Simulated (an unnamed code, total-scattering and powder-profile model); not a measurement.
# A powder scan of KCdCuSe2

Simulated profile: kinematic lines, pseudo-Voigt shape with a Gaussian part from the instrument and a Lorentzian part 0.9λ/(D cos θ) + 4ε tan θ from the sample; no absorption or asymmetry.

Set-up: Co Kα1+Kα2 X-rays, λ = 1.789 Å (Kα1); 10° to 90° in steps of 0.01°; instrument width H² = U tan²θ + V tan θ + W with U = 0.0275, V = -0.00552, W = 0.00633 deg²; strongest peak 3000 counts, Poisson noise, background 2 % of it at low angle. The phase is pure KCdCuSe2. A made-up structure: cell and coordinates come from a PBE relaxation of a made-up starting structure. Peaks picked from the smoothed scan:

| 2θ (°) | height | FWHM (°) |
| --- | --- | --- |
| 14.349 | 100.0 | 0.088 |
| 25.563 | 18.9 | 0.111 |
| 28.903 | 2.8 | 0.150 |
| 32.882 | 45.6 | 0.132 |
| 37.928 | 35.7 | 0.145 |
| 44.352 | 6.9 | 0.168 |
| 45.945 | 38.3 | 0.173 |
| 50.219 | 23.9 | 0.176 |
| 52.492 | 7.6 | 0.163 |
| 57.346 | 17.3 | 0.211 |
| 58.114 | 3.1 | 0.147 |
| 59.909 | 5.4 | 0.156 |
| 61.321 | 9.0 | 0.232 |
| 69.191 | 2.8 | 0.161 |
| 73.769 | 4.6 | 0.313 |
| 75.607 | 1.8 | 0.167 |
| 80.334 | 1.6 | 0.190 |
| 81.887 | 5.5 | 0.289 |
| 83.107 | 1.7 | 0.150 |
| 86.047 | 3.0 | 0.220 |

Picked widths are read at half the prominence, so those of peaks with close neighbours or at the end of the range are artefacts. Each line has a Kα2 partner, which isn't picked apart here.

**Task.** Index the well-separated peaks and refine the cell.

On tetragonal axes (1/d² = (h² + k²)/a² + l²/c²) the peaks free of neighbours at other d are 14.349° = 002, 25.563° = 101, 28.903° = 004, 32.882° = 103, 37.928° = 112, 44.352° = 105, 45.945° = 114, 50.219° = 200, 52.492° = 202, 58.114° = 107, 59.909° = 008, 61.321° = 213, 73.769° = 220, 75.607° = 222, 80.334° = 217, 81.887° = 208, 83.107° = 303, 86.047° = 312. Least squares on the picked positions gives a = 4.2163 Å, c = 14.3306 Å, r.m.s. 0.0103° in 2θ. The other picked peaks are weak, overlap or lie at the end of the range, and are left out of the fit. Where Kα1 and Kα2 aren't resolved the maximum lies above the Kα1 position, which biases the cell low.

The simulation used a = 4.2166 Å, c = 14.3325 Å in I-4m2, with microstrain 0.0002; 30 lines above 0.2 % of the strongest lie in the range and 20 maxima were picked. The fitted edges miss the true ones by up to 0.0019 Å.

All indices obey h+k+l=2n, so the lattice is body-centred (I). The space group sets no further condition on zones or rows. Absences alone leave I4, I-4, I4/m, I422, I4mm, I-4m2, I-42m and I4/mmm; intensities must choose among them.

Run time: 81 s on 4 threads of Intel Xeon Platinum 8488C (Sapphire Rapids), shared host (unnamed code, cell relaxation, PBE, spin-polarised, KCdCuSe2, 5 atoms, k-mesh 9×9×9, cutoff 420 eV).

[A formula made up here can match a known compound.]
